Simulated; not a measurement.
# SiC/TaC: a contact from a semiconductor to a metal, part 2 of 5

Wanted: barrier heights, local density of states and T(E) for SiC/TaC. The semiconductor is SiC zinc blende(111), undoped, with its far face capped by hydrogen, and the metal is TaC rock salt(111), in direct contact. After relaxation the nearest pair at the metal is Ta–Si at 3.00 Å, at a slant. The common net has a side of 3.097 Å, which strains the semiconductor by +0.0 % and the metal by -2.2 %, against typed lattice constants near PBE's. The first steps treat the bulk crystals alone.

PBE DFT, plane waves, PAW files (the session's first sound run).

So far. Step 2 (Layer spacing of the electrode, electrode SiC zinc …): Little changed from the start: no atom moved by 0.005 Å and no cell edge by 0.1 %. Step 3 (The strained electrode, electrode TaC rock salt(111)): Little changed from the start: no atom moved by 0.005 Å and no cell edge by 0.1 %.

**4. Relaxation**

System of this step: SiC/TaC. The cell holds 18 atoms: 8 C, 6 Si, 3 Ta and 1 H. Its edges and angles: a = 3.097 Å, b = 3.097 Å, c = 36.786 Å, α = 90.0°, β = 90.0°, γ = 120.0°. Vacuum lies along c.

The bonds at the contact set its dipole, and with it the barrier heights, so the interface is relaxed first in a short slab. The dipole correction removes the field between the unlike outer faces.

The input, input.yaml:

```yaml
crystal:
  lattice:
    - [3.097, 0.0, 0.0]
    - [-1.5485, 2.6820806755, 0.0]
    - [0.0, 0.0, 36.7860789643]
  atoms:
    - { symbol: C, position: [0.0, 0.0, 0.2174735722] }
    - { symbol: Si, position: [0.33333333, 0.66666667, 0.2346598777] }
    - { symbol: C, position: [0.33333333, 0.66666667, 0.2862187943] }
    - { symbol: Si, position: [0.66666667, 0.33333333, 0.3034050998] }
    - { symbol: C, position: [0.66666667, 0.33333333, 0.3549640163] }
    - { symbol: Si, position: [0.0, 0.0, 0.3721503218] }
    - { symbol: C, position: [0.0, 0.0, 0.4243439791] }
    - { symbol: Si, position: [0.33333333, 0.66666667, 0.4415302847] }
    - { symbol: C, position: [0.33333333, 0.66666667, 0.4930892012] }
    - { symbol: Si, position: [0.66666667, 0.33333333, 0.5102755067] }
    - { symbol: C, position: [0.66666667, 0.33333333, 0.5618344232] }
    - { symbol: Si, position: [0.0, 0.0, 0.5790207287] }
    - { symbol: Ta, position: [0.33333333, 0.66666667, 0.6396997506] }
    - { symbol: C, position: [0.66666667, 0.33333333, 0.6754064199] }
    - { symbol: Ta, position: [0.0, 0.0, 0.7111130892] }
    - { symbol: C, position: [0.33333333, 0.66666667, 0.7468197585] }
    - { symbol: Ta, position: [0.66666667, 0.33333333, 0.7825264278] }
    - { symbol: H, position: [0.0, 0.0, 0.187570956] }
kpoints:
  mp_grid: { grid: [8, 8, 1] }
scf:
  occupations: { method: fermi_dirac, width: 0.1 }
  max_iter: 150
hamiltonian:
  xc: pbe
efield:
  axis: 3
  dipole_correction: true
relax:
  f_tol: 0.04
  max_steps: 60
output:
  forces: true
```

Launch:

```bash
$ dft run input.yaml --threads 4 --pin off --max-ram 10240MiB --backend cpu --events-out ev --progress --plain --runs-dir out
```

Numbers of over 12 decimals in the logs are rounded to 6 here.

Output:

```text
[...]
Crystal: 18 atoms, lattice volume = 305.560 Å³
Basis set: ecut = 420 eV, 5943 PW (Γ), exchange–correlation on 48×48×500 points (8 copies of the dense FFT grid, shifted against one another)
Bands: 66, of which v1, the nominal top of the filled ones, is band 48 counted from 1 (47 counted from 0)
Symmetry: 6 space group operations
[...]
k-points: 10 of 64 (time reversal used)
[...]
SCF iter   1: F=—  HF=-35637.938517 eV  |F-HF|=—  |Δ(HF+E_count)|=         —  Δρ=6.25e-3  dr2=3.69e0  ethr=1.77e-3  p=-0.127 e·Å  D=-7.52e-2 V/Å  ΔV_dip=2.77 eV  dr2_dipole=5.48e-1  V_vac-E_F(+/−)=5.24/2.49 eV  ⟨swp⟩=9.9  Hψ=3811  notcnv=0  defer=17
efield: sawtooth ramp at fractional position 0.9350 (placed from the atoms, in the widest stretch of the axis that holds none; the zero of the levels goes with the place), width 0.1000; the density the first Hamiltonian is built on has a dipole p = -0.127 e·Å; the dipole correction subtracts the counter field D = -7.52e-2 V/Å, which shifts the + side's vacuum level by +2.77 eV against the − side's; the planar-averaged density in the ramp window peaks in size at 1.5e-4 e/Å³
[...]
SCF iter   2: F=—  HF=-35638.466981 eV  |F-HF|=—  |Δ(HF+E_count)|=   5.28e-1  Δρ=1.82e-2  dr2=3.11e1  ethr=1.77e-3  p=0.052 e·Å  D=3.09e-2 V/Å  ΔV_dip=-1.14 eV  dr2_dipole=2.75e1  V_vac-E_F(+/−)=4.88/6.02 eV  ⟨swp⟩=5.0  Hψ=1305  notcnv=0  defer=44  recentre
[...]
SCF iter  13: F=-35637.844724 eV  HF=-35637.844725 eV  |F-HF|=9.76e-7  |Δ(HF+E_count)|=   1.51e-6  Δρ=2.09e-5  dr2=2.89e-6  ethr=4.17e-8  p=-0.082 e·Å  D=-4.85e-2 V/Å  ΔV_dip=1.78 eV  dr2_dipole=1.09e-8  V_vac-E_F(+/−)=4.91/3.13 eV  ⟨swp⟩=4.9  Hψ=2110  notcnv=0
WARN: efield: at this solve's end the planar-averaged density reaches 3.79e-5 e/Å³ inside the ramp window [0.9079, 0.0622] (bound 1e-5 e/Å³); the window's nearer edge stands 4.61 Å from this solve's nearest atom along the axis. Its work functions, free energy, forces, stress, dipole, levels and responses can be off, and this figure does not tell by how much. A short vacuum, a low `basis.ecutwfc` or `basis.ecutrho_ratio` and negative occupations (`scf.occupations.method`) can put density there. See the manual's quickstart, § The vacuum guard
SCF 1 converged in 13 iterations: F = -35637.844724 eV  dr2 = 2.89e-6
[...]
relax step   1: F+E_penalty+E_count = -35637.84472450 eV  Δ(F+E_penalty+E_count) = +0.000e0 eV  max|allowed force component| = 1.868e0 eV/Å  Δτ_max = 0.0000 Å  (13 SCF iters, dr2 threshold 4.00e-5 eV, accepted)
[...]
SCF iter   1: F=—  HF=-35638.179376 eV  |F-HF|=—  |Δ(HF+E_count)|=         —  Δρ=9.46e-3  dr2=1.14e0  ethr=1.21e-3  p=-0.082 e·Å  D=-4.85e-2 V/Å  ΔV_dip=1.78 eV  dr2_dipole=3.35e-2  V_vac-E_F(+/−)=4.93/3.15 eV  ⟨swp⟩=1.1  Hψ=2546  notcnv=0  defer=37
efield: sawtooth ramp at fractional position 0.9350 (handed on by an earlier solve), width 0.1000; the density the first Hamiltonian is built on has a dipole p = -0.082 e·Å; the dipole correction subtracts the counter field D = -4.85e-2 V/Å, which shifts the + side's vacuum level by +1.78 eV against the − side's; the planar-averaged density in the ramp window peaks in size at 3.7e-5 e/Å³
[...]
SCF iter   2: F=—  HF=-35638.118770 eV  |F-HF|=—  |Δ(HF+E_count)|=   6.06e-2  Δρ=5.18e-3  dr2=4.29e-1  ethr=1.19e-3  p=-0.120 e·Å  D=-7.11e-2 V/Å  ΔV_dip=2.62 eV  dr2_dipole=8.11e-2  V_vac-E_F(+/−)=4.85/2.24 eV  ⟨swp⟩=4.0  Hψ=1448  notcnv=0  defer=45
[...]
SCF iter   8: F=-35638.059804 eV  HF=-35638.059860 eV  |F-HF|=5.61e-5  |Δ(HF+E_count)|=   1.33e-5  Δρ=6.83e-5  dr2=6.32e-5  ethr=1.04e-7  p=-0.080 e·Å  D=-4.75e-2 V/Å  ΔV_dip=1.75 eV  dr2_dipole=3.85e-6  V_vac-E_F(+/−)=4.89/3.15 eV  ⟨swp⟩=4.0  Hψ=2525  notcnv=0
[...]
SCF 2 converged in 8 iterations: F = -35638.059804 eV  dr2 = 6.32e-5
[...]
relax step   2: F+E_penalty+E_count = -35638.05980425 eV  Δ(F+E_penalty+E_count) = -2.151e-1 eV  max|allowed force component| = 6.698e-1 eV/Å  Δτ_max = 0.1942 Å  (8 SCF iters, dr2 threshold 1.00e-4 eV, accepted)
SCF iter   1: F=—  HF=-35638.136038 eV  |F-HF|=—  |Δ(HF+E_count)|=         —  Δρ=5.10e-3  dr2=4.76e-1  ethr=2.88e-3  p=-0.080 e·Å  D=-4.75e-2 V/Å  ΔV_dip=1.75 eV  dr2_dipole=2.51e-2  V_vac-E_F(+/−)=4.90/3.16 eV  ⟨swp⟩=3.9  Hψ=1266  notcnv=0  defer=55
[...]
SCF iter   7: F=-35638.105181 eV  HF=-35638.105191 eV  |F-HF|=9.27e-6  |Δ(HF+E_count)|=   2.31e-7  Δρ=4.86e-5  dr2=1.73e-5  ethr=2.92e-8  p=-0.079 e·Å  D=-4.69e-2 V/Å  ΔV_dip=1.72 eV  dr2_dipole=6.15e-7  V_vac-E_F(+/−)=4.91/3.19 eV  ⟨swp⟩=5.8  Hψ=2422  notcnv=0
[...]
SCF 3 converged in 7 iterations: F = -35638.105181 eV  dr2 = 1.73e-5
relax step   3: F+E_penalty+E_count = -35638.10518124 eV  Δ(F+E_penalty+E_count) = -4.538e-2 eV  max|allowed force component| = 2.181e-1 eV/Å  Δτ_max = 0.0789 Å  (7 SCF iters, dr2 threshold 2.80e-5 eV, accepted)
[...]
relax step   4: F+E_penalty+E_count = -35638.10827690 eV  Δ(F+E_penalty+E_count) = -3.096e-3 eV  max|allowed force component| = 7.315e-2 eV/Å  Δτ_max = 0.0134 Å  (6 SCF iters, dr2 threshold 5.05e-6 eV, accepted)
SCF iter   1: F=—  HF=-35638.108768 eV  |F-HF|=—  |Δ(HF+E_count)|=         —  Δρ=2.74e-4  dr2=3.10e-4  ethr=6.36e-6  p=-0.076 e·Å  D=-4.52e-2 V/Å  ΔV_dip=1.66 eV  dr2_dipole=2.85e-5  V_vac-E_F(+/−)=4.91/3.25 eV  ⟨swp⟩=2.0  Hψ=1034  notcnv=0  defer=56
[...]
SCF iter   9: F=-35638.108575 eV  HF=-35638.108575 eV  |F-HF|=1.50e-8  |Δ(HF+E_count)|=   3.30e-8  Δρ=1.19e-6  dr2=2.53e-8  ethr=1.04e-10  p=-0.075 e·Å  D=-4.46e-2 V/Å  ΔV_dip=1.64 eV  dr2_dipole=4.13e-10  V_vac-E_F(+/−)=4.91/3.27 eV  ⟨swp⟩=4.6  Hψ=1926  notcnv=0
[...]
SCF 5 converged in 9 iterations: F = -35638.108575 eV  dr2 = 2.53e-8
relax step   5: F+E_penalty+E_count = -35638.10857453 eV  Δ(F+E_penalty+E_count) = -2.976e-4 eV  max|allowed force component| = 1.133e-2 eV/Å  Δτ_max = 0.0035 Å  (9 SCF iters, accepted)
SCF converged after 9 iterations
Free energy (F): -35638.108575 eV
[...]
Internal energy: -35637.969205 eV  (E = F + TS)
E sigma→0 (E₀):  -35638.038890 eV
Entropy (-TS):   -0.139370 eV (-7.743 meV/atom)
Fermi energy:    6.695254 eV
Dipole field:    D = -0.044666 V/Å  (p = -0.075424 e·Å, saw-weighted, corrected)
Work function:   Φ+ = 4.9094 eV   Φ− = 3.2669 eV
Levels:          The Fermi level and band energies are counted from a zero that moves with the ramp; work functions are not
Vacuum region:   at the solve's end the planar-averaged density reaches 3.87e-5 e/Å³ inside the ramp window [0.9079, 0.0622] (bound 1e-5 e/Å³)
[...]
--- Forces (eV/Å), atoms counted from 1 ---
  atom   1  C     -0.00000000     0.00000000     0.00045569
  atom   2  Si     0.00000000    -0.00000000     0.00097448
  atom   3  C     -0.00000000     0.00000000    -0.00027061
  atom   4  Si     0.00000000    -0.00000000    -0.00328641
  atom   5  C     -0.00000000     0.00000000     0.00606165
  atom   6  Si     0.00000000    -0.00000000    -0.00426598
  atom   7  C     -0.00000000     0.00000000     0.00154083
  atom   8  Si     0.00000000    -0.00000000    -0.00246080
  atom   9  C     -0.00000000     0.00000000     0.00088045
  atom  10  Si     0.00000000    -0.00000000     0.00090624
  atom  11  C     -0.00000000     0.00000000     0.00121605
  atom  12  Si     0.00000000    -0.00000000    -0.00173699
  atom  13  Ta    -0.00000000     0.00000000     0.01133419
  atom  14  C      0.00000000    -0.00000000    -0.01116748
  atom  15  Ta    -0.00000000     0.00000000    -0.00232959
  atom  16  C     -0.00000000     0.00000000    -0.00339464
  atom  17  Ta     0.00000000    -0.00000000     0.00639861
  atom  18  H      0.00000000    -0.00000000    -0.00078569
  max |Σ_I F_I| component: 7.00e-5 eV/Å
--- Relaxed structure (5 steps of the walk, 5 accepted, 0 SCFs on fresh bases) ---
  F+E_penalty+E_count = -35638.10857453 eV   max|allowed force component| = 1.133e-2 eV/Å
  atoms:
    - { symbol: C, position: [0, 0, 0.217463] }
    - { symbol: Si, position: [0.333333, 0.666667, 0.233670] }
    - { symbol: C, position: [0.333333, 0.666667, 0.285197] }
    - { symbol: Si, position: [0.666667, 0.333333, 0.302414] }
    - { symbol: C, position: [0.666667, 0.333333, 0.353955] }
    - { symbol: Si, position: [-4.425734367915949e-19, 0, 0.371143] }
    - { symbol: C, position: [-7.220872125041132e-19, 0, 0.422701] }
    - { symbol: Si, position: [0.333333, 0.666667, 0.439879] }
    - { symbol: C, position: [0.333333, 0.666667, 0.491463] }
    - { symbol: Si, position: [0.666667, 0.333333, 0.508570] }
    - { symbol: C, position: [0.666667, 0.333333, 0.560252] }
    - { symbol: Si, position: [0, 0, 0.579219] }
    - { symbol: Ta, position: [0.333333, 0.666667, 0.644709] }
    - { symbol: C, position: [0.666667, 0.333333, 0.677545] }
    - { symbol: Ta, position: [1.243579789646167e-18, 0, 0.713942] }
    - { symbol: C, position: [0.333333, 0.666667, 0.750152] }
    - { symbol: Ta, position: [0.666667, 0.333333, 0.782428] }
    - { symbol: H, position: [0, 0, 0.187398] }
```

The job ended after 26 s (4 threads of Arm Neoverse V1, shared host; peak memory 0.8 GiB).

The steps of the relaxation:

| step | energy less that of the first step (eV) | largest force component (eV/Å) |
| --- | --- | --- |
| 1 | 0.0000 | 1.8678 |
| 2 | -0.2151 | 0.6698 |
| 3 | -0.2605 | 0.2181 |
| 4 | -0.2636 | 0.0731 |
| 5 | -0.2639 | 0.0113 |

Forces are held to the 6 operations that the run works with; a distortion that breaks them can't arise in this run.

The atoms that moved most (Å):

| atom | dx | dy | dz | length |
| --- | --- | --- | --- | --- |
| Ta13 | 0.000 | 0.000 | 0.184 | 0.184 |
| C16 | 0.000 | 0.000 | 0.123 | 0.123 |
| Ta15 | 0.000 | 0.000 | 0.104 | 0.104 |
| C14 | 0.000 | 0.000 | 0.079 | 0.079 |
| Si10 | 0.000 | 0.000 | -0.063 | 0.063 |
| Si8 | 0.000 | 0.000 | -0.061 | 0.061 |
| C7 | 0.000 | 0.000 | -0.060 | 0.060 |
| C9 | 0.000 | 0.000 | -0.060 | 0.060 |

This step gave:

```yaml
free_energy: -35638.1086 eV
fermi_energy: 6.695 eV
```

The largest force component on a free atom ends at 0.011 eV/Å. At one or more of this run's solves the program warned of density in the dipole ramp over its bound, where dipole, forces and levels can be off.

(Continued in part 3 of 5.)

[Logs are printed without paths, hosts, clocks, repeated set-up lines and the standing remarks that a program may print on its own settings, such as how far it seeks lower states.]

[Hosts, paths, dates, database ids (printed as entryN), source tags and the programs' standing remarks are cut or masked in the printed files.]
